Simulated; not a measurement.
# linear Zr chain: one bond drawn out, part 5 of 5

Wanted: the passage from contact to tunnelling in a linear Zr chain.

DFT PBE, plane waves, PAW; relaxation of a chain's period (the session's first sound run).

So far, conductance of the junction (G₀): step 4 (transmission, stretch of the bond -0.2 Å) 4.58; step 9 (stretch of the bond 1.8 Å) 0.872; step 11 (stretch of the bond 2.5 Å) 0.781; step 12 (stretch of the bond 3.3 Å) 0.427; step 13 (stretch of the bond 4.2 Å) 0.116.

## 16. A repeat with changed settings

This step: DFT PBE, plane waves, PAW; transmission of a junction in a chain; changed: scf.occupations = {"method": "methfessel_paxton", "width": 1.0}, scf.max_iter = 100.

The input of the transmission run (1.2 Å) is made doubtful on purpose.

Contents of input.yaml:

```yaml
crystal:
  lattice:
    - [7.5, 0.0, 0.0]
    - [0.0, 7.5, 0.0]
    - [0.0, 0.0, 31.6623865926]
  atoms:
    - { symbol: Zr, position: [0.5, 0.5, 0.0], spin: 0.24 }
    - { symbol: Zr, position: [0.5, 0.5, 0.080175012], spin: 0.24 }
    - { symbol: Zr, position: [0.5, 0.5, 0.160350023], spin: 0.24 }
    - { symbol: Zr, position: [0.5, 0.5, 0.240525035], spin: 0.24 }
    - { symbol: Zr, position: [0.5, 0.5, 0.320700047], spin: 0.24 }
    - { symbol: Zr, position: [0.5, 0.5, 0.400875059], spin: 0.24 }
    - { symbol: Zr, position: [0.5, 0.5, 0.51894993], spin: 0.24 }
    - { symbol: Zr, position: [0.5, 0.5, 0.599124941], spin: 0.24 }
    - { symbol: Zr, position: [0.5, 0.5, 0.679299953], spin: 0.24 }
    - { symbol: Zr, position: [0.5, 0.5, 0.759474965], spin: 0.24 }
    - { symbol: Zr, position: [0.5, 0.5, 0.839649977], spin: 0.24 }
    - { symbol: Zr, position: [0.5, 0.5, 0.919824988], spin: 0.24 }
magnetization:
  spin_polarized: true
kpoints:
  mp_grid: { grid: [1, 1, 4] }
scf:
  occupations: { method: methfessel_paxton, width: 1.0 }
  max_iter: 100
hamiltonian:
  xc: pbe
output:
  transmission:
    e_range: [-2, 2]
    de: 0.035
    kmesh: [1, 1]
    reduced_basis: true
    leads: [[11, 0]]
  dos: { projected: true, e_range: [-4, 3] }
  write_potential: true
  write_density: true
  volumetric_format: npy
```

On the command line:

```console
$ dft run input.yaml --threads 4 --pin off --max-ram 8192MiB --backend cpu --events-out ev --progress --plain --runs-dir out
```

Numbers of over 12 decimals in the logs are rounded to 6 here.

What it wrote:

```text
band count auto-derived: 134 (N_el = 144.0; filled up to band 72; 89 by the electrons, moments and atoms)
[...]
Crystal: 12 atoms, lattice volume = 1781.009 Å³
Basis set: ecut = 420 eV, 34801 PW (Γ)
Bands: 134, of which v1, the nominal top of the filled ones, is band 72 counted from 1 (71 counted from 0)
Symmetry: 16 space group operations
[...]
k-points: 3 of 4
[...]
Starting moments: Σ|m| = 2.88 μB on 12 of 12 sites
[...]
SCF iter   1: F=—  HF=-50166.197773 eV  |F-HF|=—  |Δ(HF+E_count)|=         —  Δρ=1.50e-2 (↑1.36e-2 ↓1.50e-2)  dr2=3.89e1  dr2_m=5.03e-2  M=1.060 μB ∫|m|=1.060 μB  β_m=0.30  ethr=3.10e-3  ⟨swp⟩=6.7  Hψ=3297  notcnv=0
[...]
SCF iter   8: F=—  HF=-50161.822667 eV  |F-HF|=—  |Δ(HF+E_count)|=         —  Δρ=1.78e-3 (↑1.78e-3 ↓1.78e-3)  dr2=3.57e-1  dr2_m=2.25e-6  M=0.107 μB ∫|m|=0.113 μB  β_m=0.79  ethr=9.22e-8  ⟨swp⟩=2.0  Hψ=1142  notcnv=0
[...]
iteration 8: the input's own smearing fills from here on; a Gaussian of 1 eV has filled iterations ahead of it
SCF iter   9: F=—  HF=-50161.743244 eV  |F-HF|=—  |Δ(HF+E_count)|=   7.94e-2  S|Δr|=    0.00e0  Δρ=7.27e-4 (↑7.27e-4 ↓7.25e-4)  dr2=3.94e-2  dr2_m=4.28e-6  M=0.104 μB ∫|m|=0.112 μB  β_m=0.70  ethr=9.22e-8  ⟨swp⟩=5.0  Hψ=2742  notcnv=0
[...]
SCF iter  47: F=-50161.753321 eV  HF=-50161.753321 eV  |F-HF|=1.82e-10  |Δ(HF+E_count)|=   5.62e-9  S|Δr|=    0.00e0  Δρ=1.91e-7 (↑1.91e-7 ↓1.47e-7)  dr2=9.24e-10  dr2_m=4.24e-10  M=2.167 μB ∫|m|=2.957 μB  ethr=3.04e-12  ⟨swp⟩=2.0  Hψ=1332  notcnv=0
SCF 1 converged in 47 iterations: F = -50161.753321 eV  dr2 = 9.24e-10
[...]
transmission: 80 of 480 steps passed
transmission: 120 of 480 steps passed
[...]
transmission: 480 of 480 steps passed
[...]
this state was not tested for a lower state beside it, because cold or Methfessel-Paxton smearing, or corrected tetrahedra, fill the levels in a way that the test cannot read (fill_not_monotonic; see scf.lower_state_search)
SCF converged after 47 iterations
Magnetization: 2.1672 μB (73.0836 up, 70.9164 down)
Absolute magnetization: 2.9665 μB (∫|ρ↑−ρ↓|, with the PAW one-centre terms)
[...]
Per-site moments (μB) at R_I (Å): [(-0.00183837, 1.047145), (-0.000156452, 1.047145), (0.015081, 1.047145), (-0.033207, 1.047145), (0.00234678, 1.047145), (0.507947, 1.047145), (0.507947, 1.047145), (0.00234678, 1.047145), (-0.033207, 1.047145), (0.015081, 1.047145), (-0.000156452, 1.047145), (-0.00183837, 1.047145)]
Free energy (F): -50161.753321 eV
[...]
Internal energy: -50161.254419 eV  (E = F + TS)
E sigma→0 (E₀):  -50161.628596 eV
Entropy (-TS):   -0.498902 eV (-41.575 meV/atom)
Fermi energy:    -0.689071 eV
[...]
--- Band table (eV; the first three rows and the last of 6) ---
  k-point 0 ↑: bands = [... 68 lower, -0.8163, -0.7378, -0.6799, -0.6799, -0.6587, -0.6295, -0.6198, -0.5500, ... 58 higher]
  k-point 1 ↑: bands = [... 68 lower, -0.7531, -0.7374, -0.7374, -0.7342, -0.6795, -0.6164, -0.6024, -0.5668, ... 58 higher]
  k-point 2 ↑: bands = [... 68 lower, -0.7949, -0.7949, -0.7290, -0.6938, -0.6469, -0.6116, -0.5795, -0.5793, ... 58 higher]
  k-point 2 ↓: bands = [... 68 lower, -0.6735, -0.6415, -0.6415, -0.5948, -0.5560, -0.4807, -0.4788, -0.4508, ... 58 higher]
--- Transmission ---
  basis      : 497 plane waves across, 40 finite elements along
  points     : 1, standing for a mesh of 1 x 1
[...]
filled         : 81.1 meV under the level at which it is neutral
    channels       : 5.000000e0 up, 5.000000e0 down
[...]
junction   : crystal 0 to crystal 0, -0.57 to 28.55 Å
    transmission   : 2.245455e0 up, 1.406390e0 down
[...]
conductance    : 2.2417e14 S/m² at 300 K (2.2535e14 on every other energy)
[...]
resistance     : 2.8500e-3 Ω µm² beyond half of each lead's own
```

The job ended after 3.6 min (4 threads of AMD EPYC 7R43, shared host; peak memory 4.3 GiB; 13 min of CPU time).

Residual by cycle:

cycle, log10 residual and a bar from the least value:
```
        1        1.6 ##############################
        5       -2.1 ####################
        9       -1.4 ######################
       14       -5.5 ##########
       18       -5.9 #########
       22       -2.2 ###################
       26       -0.5 ########################
       30        0.3 ##########################
       34       -1.7 #####################
       39       -4.9 ############
       43       -6.1 ########
       47       -9.0
```

The run finished. A setting was moved off its sound value on purpose, so it serves as a test and not as the result.

The fault put into the input: a smearing of electronvolts (scf.occupations).

## 17. The same system on other settings

This step: DFT PBE, plane waves, PAW; transmission of a junction in a chain; changed: scf.occupations = null, scf.max_iter = 60.

The input of the transmission run (1.2 Å) is made doubtful on purpose.

input.yaml: that of step 16 with these lines changed.

```diff
@@ -23,4 +23,3 @@
 scf:
-  occupations: { method: methfessel_paxton, width: 1.0 }
-  max_iter: 100
+  max_iter: 60
 hamiltonian:
```

What it wrote:

```text
Error: YAML parse error: `scf.occupations.method` is required: fixed only where the cell keeps a band gap throughout the run, explicit beside scf.occupations.values (under evaluate: without them), else a smearing such as fermi_dirac (scf.occupations.width is optional; its entry in the input reference gives the default)
```

Run time: 0.04 s. Hardware: 4 threads; peak memory 0.03 GiB.

The program refused the input before any cycle.

The program's message: “Error: YAML parse error: `scf.occupations.method` is required: fixed only where the cell keeps a band gap throughout the run, explicit beside scf.occupations.values (under evaluate: without them), els …”

The change that led to it: scf.occupations = null.

## 18. Outcome

```
conductance, bond stretched by -0.2 Å      : 4.58 G₀
conductance, bond stretched by 0.3 Å       : 4.15 G₀
conductance, bond stretched by 0.7 Å       : 2.24 G₀
conductance, bond stretched by 1.2 Å       : 1.09 G₀
conductance, bond stretched by 1.8 Å       : 0.872 G₀
conductance, bond stretched by 2.5 Å       : 0.781 G₀
conductance, bond stretched by 3.3 Å       : 0.427 G₀
conductance, bond stretched by 4.2 Å       : 0.116 G₀
mean slope of −ln G over the 4 widest gaps : 0.85 per Å, one decade in 2.72 Å
```

The conductance falls from 4.58 G₀ to 0.116 G₀ as the bond goes from -0.2 to 4.2 Å of stretch. The fit over the 4 widest gaps begins near contact or bends, so its slope of 0.85 per Å is a mean and no vacuum decay constant. The other bonds were kept at the relaxed length, so the jump to contact of a real chain is absent. Transport is coherent and elastic here: the atoms are frozen, so scattering by vibrations plays no part. No search over magnetic orders was made; another may lie lower. In 8 runs the program finds the step of the lead's Hamiltonian too large, so longer leads may change the transmission. One term of the program's error estimate for a conductance, of a junction or of the perfect wire, reaches 51 % in this session. For the perfect chain only parallel moments were started; its antiparallel and spiral orders were not tested. The lead's cell of one atom keeps the chain straight and evenly spaced; a zigzag or dimerised form may lie lower.

[Logs are printed without paths, hosts, clocks, repeated set-up lines and the standing remarks that a program may print on its own settings, such as how far it seeks lower states.]

[Hosts, paths, dates, database ids (printed as entryN), source tags and the programs' standing remarks are cut or masked in the printed files.]
